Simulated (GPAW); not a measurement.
**Ballistic transport through a Au chain with an Fe atom bridging one bond, from relaxation to T(E)**

Aim: the conductance of a Au chain with an Fe atom bridging one bond after relaxation, and whether geometry, basis or functional moves it most.

Main program and level: GPAW 26.7.0; GPAW LCAO, PAW setups; relaxation of the junction within the symmetry of its start, lead ends held, in the first sound run; inputs show where later runs differ.

### 1. The starting structure

The cell holds 13 atoms: 12 Au and 1 Fe. Its edges and angles: a = 9.000 Å, b = 9.000 Å, c = 31.400 Å, α = 90.0°, β = 90.0°, γ = 90.0°. Regions: left lead, 6 atoms (6 Au); channel, 1 atom (1 Fe); right lead, 6 atoms (6 Au). Vacuum lies along a and b. The structure is stacked along c, and the current runs across the ab planes.

### 2. Relaxing the atoms

Transmission follows bond lengths closely, so the atoms between the held lead ends are relaxed first, within whatever symmetry the start has.

Input file run.py:

```python
import json
from ase import Atoms
from ase.constraints import FixAtoms
from ase.optimize import BFGS
from gpaw import GPAW, FermiDirac

device = Atoms(
    ['Au', 'Au', 'Au', 'Au', 'Au', 'Au', 'Fe', 'Au', 'Au', 'Au', 'Au', 'Au', 'Au'],
    positions=[
        [4.50000, 4.50000, 1.30000],
        [4.50000, 4.50000, 3.90000],
        [4.50000, 4.50000, 6.50000],
        [4.50000, 4.50000, 9.10000],
        [4.50000, 4.50000, 11.70000],
        [4.50000, 4.50000, 14.30000],
        [6.40747, 4.50000, 15.70000],
        [4.50000, 4.50000, 17.10000],
        [4.50000, 4.50000, 19.70000],
        [4.50000, 4.50000, 22.30000],
        [4.50000, 4.50000, 24.90000],
        [4.50000, 4.50000, 27.50000],
        [4.50000, 4.50000, 30.10000]],
    cell=[[9.0, 0.0, 0.0], [0.0, 9.0, 0.0], [0.0, 0.0, 31.4]],
    pbc=True,
    magmoms=[0.0, 0.0, 0.0, 0.0, 0.0, 0.0, 3.0, 0.0, 0.0, 0.0, 0.0, 0.0, 0.0])

device.set_constraint(FixAtoms([0, 1, 2, 3, 4, 8, 9, 10, 11, 12]))
device.calc = GPAW(mode='lcao', basis='dzp', xc='PBE', h=0.18,
                   kpts={'size': (1, 1, 3), 'gamma': True},
                   symmetry={'tolerance': 1e-3, 'extra_ids': [1, 1, 1, 1, 1, 0, 0, 0, 1, 1, 1, 1, 1]},
                   occupations=FermiDirac(0.1), maxiter=250,
                   mixer=dict(beta=0.05, nmaxold=8, weight=100.0),
                   convergence=dict(density=0.0001), txt='relax.txt')
path = []
opt = BFGS(device, maxstep=0.15)
opt.attach(lambda: path.append((device.get_potential_energy(), device.positions.tolist(), device.get_forces().tolist())))
relaxed = bool(opt.run(fmax=0.05, steps=50))
json.dump(dict(relaxed=relaxed, path=path, positions=device.positions.tolist(), moments=device.get_magnetic_moments().tolist(),
               forces=device.get_forces(apply_constraint=False).tolist()), open('result.json', 'w'))
```

On the command line:

```
$ OMP_NUM_THREADS=1 OPENBLAS_NUM_THREADS=1 python run.py
```

Log:

```text
Step          Energy          fmax
BFGS:    0      -19.342554        1.272838
BFGS:    1      -19.378752        0.813339
BFGS:    2      -19.402230        0.209978
BFGS:    3      -19.404439        0.196501
BFGS:    4      -19.407146        0.165449
BFGS:    5      -19.408533        0.088289
BFGS:    6      -19.408945        0.031935
```

The job ended after 6.1 min (1 thread of Arm Neoverse V1, shared host; peak memory 1.7 GiB).

The steps of the relaxation:

| step | energy less that of the first step (eV) | largest force (eV/Å) |
| --- | --- | --- |
| 1 | 0.0000 | 1.2728 |
| 2 | -0.0344 | 0.8133 |
| 3 | -0.0547 | 0.2100 |
| 4 | -0.0556 | 0.1965 |
| 5 | -0.0565 | 0.1654 |
| 6 | -0.0567 | 0.0883 |
| 7 | -0.0568 | 0.0319 |

The atoms that moved most (Å):

| atom | dx | dy | dz | length |
| --- | --- | --- | --- | --- |
| Fe7 | 0.074 | 0.000 | 0.000 | 0.074 |
| Au8 | -0.038 | 0.000 | 0.002 | 0.038 |
| Au6 | -0.038 | 0.000 | -0.002 | 0.038 |

Numbers from this step:

- sum of the site moments: 3.556 μB

Site moment by atom:

| atom | site moment (μB) |
| --- | --- |
| Au1 | 0.00 |
| Au2 | 0.00 |
| Au3 | 0.00 |
| Au4 | 0.00 |
| Au5 | 0.01 |
| Au6 | 0.12 |
| Fe7 | 3.30 |
| Au8 | 0.12 |
| Au9 | 0.01 |
| Au10 | 0.00 |
| Au11 | 0.00 |
| Au12 | 0.00 |
| Au13 | 0.00 |

The relaxation lowered the energy of the cell by 0.0568 eV (energies extrapolated to zero smearing; the optimiser's log prints free energies). The largest force left on a free atom is 0.032 eV/Å.

### 3. Double-zeta polarised basis

The script solves lead and junction separately, takes H and S in the orbital basis, and joins semi-infinite leads through their self-energies; the dzp basis is the working standard.

This step: GPAW LCAO, PAW setups; Landauer transmission from Green's functions with principal layers (ASE), zero bias (GPAW 26.7.0).

Input file run.py:

```python
import json
import numpy as np
from ase import Atoms
from ase.transport.calculators import TransportCalculator
from gpaw import GPAW, FermiDirac
from gpaw.lcao.tools import get_lcao_hamiltonian
from scipy.linalg import eigh

# The junction with lead layers at both ends, along the third cell vector
device = Atoms(
    ['Au', 'Au', 'Au', 'Au', 'Au', 'Au', 'Fe', 'Au', 'Au', 'Au', 'Au', 'Au', 'Au'],
    positions=[
        [4.50000, 4.50000, 1.30000],
        [4.50000, 4.50000, 3.90000],
        [4.50000, 4.50000, 6.50000],
        [4.50000, 4.50000, 9.10000],
        [4.50000, 4.50000, 11.70000],
        [4.46213, 4.50000, 14.29832],
        [6.48167, 4.50000, 15.70000],
        [4.46213, 4.50000, 17.10168],
        [4.50000, 4.50000, 19.70000],
        [4.50000, 4.50000, 22.30000],
        [4.50000, 4.50000, 24.90000],
        [4.50000, 4.50000, 27.50000],
        [4.50000, 4.50000, 30.10000]],
    cell=[[9.0, 0.0, 0.0], [0.0, 9.0, 0.0], [0.0, 0.0, 31.4]],
    pbc=True,
    magmoms=[0.0, 0.0, 0.0, 0.0, 0.0, 0.0, 3.0, 0.0, 0.0, 0.0, 0.0, 0.0, 0.0])

# One principal layer of the lead: the first 3 atoms of the device
lead = Atoms(
    ['Au', 'Au', 'Au'],
    positions=[
        [4.50000, 4.50000, 1.30000],
        [4.50000, 4.50000, 3.90000],
        [4.50000, 4.50000, 6.50000]],
    cell=[[9.0, 0.0, 0.0], [0.0, 9.0, 0.0], [0.0, 0.0, 7.8]],
    pbc=True,
    magmoms=[0.0, 0.0, 0.0])

settings = dict(mode='lcao', basis='dzp', xc='PBE', h=0.18,
                occupations=FermiDirac(0.1), maxiter=250,
                mixer=dict(beta=0.05, nmaxold=8, weight=100.0),
                convergence=dict(density=0.0001))
energies = np.arange(-2, 2 + 1e-9, 0.025)
eta = 0.0001
n1, n2 = 1, 1
# k and -k transmit alike, so half of the mesh across the current serves
mesh = [(i, j) for i in range(n1) for j in range(n2) if (i, j) <= (-i % n1, -j % n2)]
weights = np.array([1 if (i, j) == (-i % n1, -j % n2) else 2 for i, j in mesh]) / (n1 * n2)


def ground_state(atoms, size, txt):
    atoms.calc = GPAW(kpts={'size': size, 'gamma': True}, symmetry={'tolerance': 1e-3}, txt=txt, **settings)
    atoms.get_potential_energy()
    return atoms.calc.get_fermi_level()


def blocks(atoms, fermi, points, nz, cells):
    """H - E_F S and S between cell 0 and the cells above it, at each point across the current."""
    kz = np.arange(nz) / nz
    calc = atoms.calc.fixed_density(kpts=[(*k, z) for k in points for z in kz], symmetry='off', txt=None)
    H, S = get_lcao_hamiltonian(calc)
    H = (H - fermi * S).reshape(len(H), len(points), nz, *S.shape[1:])
    S = S.reshape(H.shape[1:])
    phases = [np.exp(-2j * np.pi * kz * R) / nz for R in cells]
    return [(np.einsum('skzij,z->ksij', H, p), np.einsum('kzij,z->kij', S, p)) for p in phases]


def pair(a, b):
    return np.block([[a, b], [b.T.conj(), a]])


def count_channels(h, s, cells, nk=240):
    """Half the number of times that the lead's bands cross each energy, unfolded to its shortest repeat."""
    b = len(h) // cells
    bands = []
    for k in (np.arange(nk + 1) + 0.5) / nk:
        hk, sk = h[:b, :b].copy(), s[:b, :b].copy()
        for R in range(1, cells):
            phase, block = np.exp(2j * np.pi * k * R), slice(R * b, (R + 1) * b)
            hk += h[:b, block] * phase + (h[:b, block] * phase).T.conj()
            sk += s[:b, block] * phase + (s[:b, block] * phase).T.conj()
        w, u = eigh(sk)
        x = u[:, w > 1e-5] / w[w > 1e-5]**0.5  # drop near-dependent combinations
        bands.append(np.r_[eigh(x.T.conj() @ hk @ x, eigvals_only=True), [1e9] * (w <= 1e-5).sum()])
    below = np.array(bands)[:, :, None] < energies
    return (below[1:] != below[:-1]).sum((0, 1)) / 2


fermi_lead = ground_state(lead, (1, 1, 15), 'lead.txt')
fermi_device = ground_state(device, (1, 1, 3), 'device.txt')
T, channels, eigen, tail, misfit, shifts = [], [], [], 0.0, 0.0, []
for first in range(0, len(mesh), 328):
    points = [(i / n1, j / n2) for i, j in mesh[first:first + 328]]
    (H0k, S0k), (H1k, S1k), (H2k, _) = blocks(lead, fermi_lead, points, 5, range(3))
    [(Hk, Sk)] = blocks(device, fermi_device, points, 2, [0])
    tail = max(tail, abs(H2k).max())
    for H0, S0, H1, S1, H, S in zip(H0k, S0k, H1k, S1k, Hk, Sk):
        n = len(S0)
        # Shift the lead onto the potential of the device's first layer
        shift = ((H[:, 0, 0] - H0[:, 0, 0]) / S0[0, 0]).real.mean()
        shifts.append(shift)
        misfit = max(misfit, abs(H[:, :n, :n] - H0 - shift * S0).max())
        Tk, Ck, Ek = [], [], []
        for s in range(len(H)):
            t = s % len(H0)  # a lead without moments serves both spins
            h1, s1 = pair(H0[t] + shift * S0, H1[t] + shift * S1), pair(S0, S1)
            leads = dict(h1=h1, s1=s1, energies=energies, eta=eta, eta1=eta, eta2=eta)
            calc = TransportCalculator(h=H[s], s=S, eigenchannels=3, **leads)
            Tk.append(calc.get_transmission())
            Ek.append(np.sort(calc.eigenchannels_ne, axis=0)[::-1])
            Ck.append(count_channels(h1, s1, 6))
        T.append(Tk)
        channels.append(Ck)
        eigen.append(Ek)
T, channels = np.array(T), np.array(channels)
mean, open_channels = np.einsum('kse,k->se', T, weights), np.einsum('kse,k->se', channels, weights)

print(f'basis functions: device {len(S)}, principal layer {n}')
print(f'Fermi level: lead {fermi_lead:.4f} eV, device {fermi_device:.4f} eV; lead shifted by {np.mean(shifts):.4f} eV')
print(f'largest coupling past the next layer {tail:.2e} eV, largest misfit of the first layer {misfit:.3f} eV')
print('  E-E_F (eV)   ' + 'T up        T down      channels up  channels down')
for e, t, c in zip(energies, mean.T, open_channels.T):
    print(f'{e:10.3f}  ', *[f'{x:11.4e}' for x in t], *[f'{x:9.4f}' for x in c])

kT = 8.617333e-5 * 300
fine = np.linspace(energies[0], energies[-1], 4001)
both = np.exp(np.interp(fine, energies, np.log(np.maximum(mean.sum(0) * 2 / len(mean), 1e-30))))
fermi = lambda mu: 1 / (1 + np.exp(np.clip((fine - mu) / kT, -200, 200)))
slope = fermi(0) * (1 - fermi(0)) / kT
G = np.trapezoid(both * slope, fine) / 2
seebeck = -np.trapezoid(both * slope * fine, fine) / (2 * G * 300) * 1e6
print(f'conductance at 300 K: {G:.5g} G0 a cell; thermopower {seebeck:.4g} uV/K')
bias = [0.1, 0.2, 0.5, 1.0, 1.5, 2.0]
current = [38.74 * np.trapezoid(both * (fermi(V / 2) - fermi(-V / 2)), fine) for V in bias]
for V, I in zip(bias, current):
    print(f'current from the zero-bias T(E) at {V} V: {I:.5g} uA')
zero = abs(energies).argmin()
json.dump(dict(energies=energies.tolist(), T=mean.tolist(), channels=open_channels.tolist(), G=G, seebeck=seebeck,
               bias=bias, current=current, tail=tail, misfit=misfit, shift=np.mean(shifts), n_device=len(S), n_lead=n,
               fermi=[fermi_lead, fermi_device], energy=device.get_potential_energy(),
               moments=device.get_magnetic_moments().tolist(), mesh=mesh, weights=weights.tolist(),
               T_k=T[:, :, zero].tolist(), eigen=np.array(eigen[0]).tolist()), open('result.json', 'w'))
```

Log:

```text
basis functions: device 195, principal layer 45
Fermi level: lead -4.6465 eV, device -4.1390 eV; lead shifted by -0.0098 eV
largest coupling past the next layer 2.46e-07 eV, largest misfit of the first layer 0.021 eV
  E-E_F (eV)   T up        T down      [channel counts left out]
    -2.000    6.8338e-01  7.1696e-01
    -1.975    6.6770e-01  8.0323e-01
    -1.950    6.5749e-01  8.8987e-01
    -1.925    6.5350e-01  9.6963e-01
    -1.900    6.5656e-01  1.0390e+00
    -1.875    6.6713e-01  1.0971e+00
    -1.850    6.8517e-01  1.1446e+00
    -1.825    7.1006e-01  1.1825e+00
    -1.800    7.4073e-01  1.2122e+00
    -1.775    7.7575e-01  1.2350e+00
    -1.750    8.1354e-01  1.2520e+00
    -1.725    8.5258e-01  1.2643e+00
    -1.700    8.9149e-01  1.2727e+00
    -1.675    9.2918e-01  1.2778e+00
    -1.650    9.6486e-01  1.2803e+00
    -1.625    9.9800e-01  1.2806e+00
[...]
1.825    9.3013e-01  8.8237e-01
     1.850    9.3066e-01  8.8672e-01
     1.875    9.3115e-01  8.9068e-01
     1.900    9.3160e-01  8.9430e-01
     1.925    9.3202e-01  8.9760e-01
     1.950    9.3241e-01  9.0063e-01
     1.975    9.3276e-01  9.0342e-01
     2.000    9.3309e-01  9.0597e-01
conductance at 300 K: 0.7988 G0 a cell; thermopower 21.12 uV/K
current from the zero-bias T(E) at 0.1 V: 6.0925 uA
current from the zero-bias T(E) at 0.2 V: 11.642 uA
current from the zero-bias T(E) at 0.5 V: 25.681 uA
current from the zero-bias T(E) at 1.0 V: 53.246 uA
current from the zero-bias T(E) at 1.5 V: 84.151 uA
current from the zero-bias T(E) at 2.0 V: 120.37 uA
```

Elapsed: 2.2 min, on 1 thread; peak memory 1.9 GiB.

Numbers from this step:

* conductance: 0.7988 G₀
* largest coupling past the next principal layer: 2.46e-7 eV
* largest misfit of the first principal layer: 0.02114 eV
* shift that aligns the lead: -0.009813 eV
* basis functions of the junction: 195
* basis functions of a principal layer: 45
* transmission at the Fermi level, spin up: 0.7077
* transmission at the Fermi level, spin down: 0.9562

Each spin. Transmission, zone mean against energy, zero at the Fermi level:

| energy (eV) | T, spin up | T, spin down |
| --- | --- | --- |
| -2.000 | 0.683 | 0.717 |
| -1.800 | 0.741 | 1.21 |
| -1.625 | 0.998 | 1.28 |
| -1.600 | 1.03 | 1.28 |
| -1.400 | 1.19 | 1.24 |
| -1.200 | 1.27 | 1.19 |
| -1.000 | 1.23 | 1.10 |
| -0.925 | 1.40 | 1.24 |
| -0.800 | 1.17 | 1.06 |
| -0.600 | 1.12 | 1.07 |
| -0.400 | 1.04 | 1.05 |
| -0.200 | 0.946 | 0.997 |
| 0.000 | 0.708 | 0.956 |
| 0.200 | 0.0289 | 0.326 |
| 0.400 | 0.414 | 0.500 |
| 0.600 | 0.717 | 0.0814 |
| 0.800 | 0.829 | 0.654 |
| 0.825 | 0.829 | 0.673 |
| 1.000 | 0.872 | 0.455 |
| 1.200 | 0.898 | 0.0577 |
| 1.400 | 0.914 | 0.626 |
| 1.600 | 0.924 | 0.814 |
| 1.800 | 0.930 | 0.878 |
| 2.000 | 0.933 | 0.906 |

Not self-consistent under bias; the bias window is split evenly. Table of current through one cell, from the zero-bias transmission by bias:

| bias (V) | current through one cell, from the zero-bias transmission (μA) |
| --- | --- |
| 0.100 | 6.09 |
| 0.200 | 11.6 |
| 0.500 | 25.7 |
| 1.000 | 53.2 |
| 1.500 | 84.2 |
| 2.000 | 120 |

Transmission of the three most open eigenchannels against energy, zero at the Fermi level:

| energy (eV) | channel 1 up | channel 2 up | channel 3 up | channel 1 down | channel 2 down | channel 3 down |
| --- | --- | --- | --- | --- | --- | --- |
| -2.0000 | 0.465 | 0.205 | 0.0140 | 0.283 | 0.250 | 0.183 |
| -1.7500 | 0.323 | 0.300 | 0.190 | 0.805 | 0.258 | 0.188 |
| -1.5000 | 0.743 | 0.235 | 0.145 | 0.940 | 0.194 | 0.129 |
| -1.2500 | 0.987 | 0.187 | 0.0962 | 0.997 | 0.128 | 0.0820 |
| -1.0000 | 0.985 | 0.168 | 0.0625 | 0.950 | 0.0844 | 0.0623 |
| -0.7500 | 0.997 | 0.118 | 0.0399 | 0.960 | 0.0565 | 0.0457 |
| -0.5000 | 0.966 | 0.0885 | 0.0228 | 0.997 | 0.0339 | 0.0300 |
| -0.2500 | 0.859 | 0.0647 | 0.0108 | 0.982 | 0.0171 | 0.0149 |
| 0.0000 | 0.708 | 1.2e-11 | 0 | 0.956 | 2.1e-12 | 0 |
| 0.2500 | 0.0123 | 0 | 0 | 0.502 | 0 | 0 |
| 0.5000 | 0.607 | 0 | 0 | 0.179 | 0 | 0 |
| 0.7500 | 0.807 | 0 | 0 | 0.613 | 0 | 0 |
| 1.0000 | 0.872 | 0 | 0 | 0.455 | 0 | 0 |
| 1.2500 | 0.903 | 0 | 0 | 0.220 | 0 | 0 |
| 1.5000 | 0.919 | 0 | 0 | 0.748 | 0 | 0 |
| 1.7500 | 0.928 | 0 | 0 | 0.866 | 0 | 0 |
| 2.0000 | 0.933 | 0 | 0 | 0.906 | 0 | 0 |

Couplings past the next layer reach 2.5e-7 eV, small enough to drop; the matrix elements of the cell's first layer differ from the bulk lead's by up to 0.021 eV. That layer keeps its own values in the calculation, and only beyond it is the lead taken as perfect. The Fermi levels of lead and junction count from different zeros of potential, one for each periodic cell; with both set to zero, the small remaining shift is what aligns them. Without spin-orbit coupling, which is large for these atoms, channel counts and T are those of the scalar-relativistic bands. By hand: G = 0.7988 × 77.48 μS = 61.9 μS, a resistance of 16.2 kΩ; at 0.1 V a linear junction would pass 6.19 μA, and the integral over the bias window gives 6.09 μA.

(Continued in part 2 of 3.)

[Logs are printed without paths, hosts, clocks, repeated set-up lines and the standing remarks that a program may print on its own settings, such as how far it seeks lower states.]

[Hosts, paths, dates, database ids (printed as entryN), source tags and the programs' standing remarks are cut or masked in the printed files.]
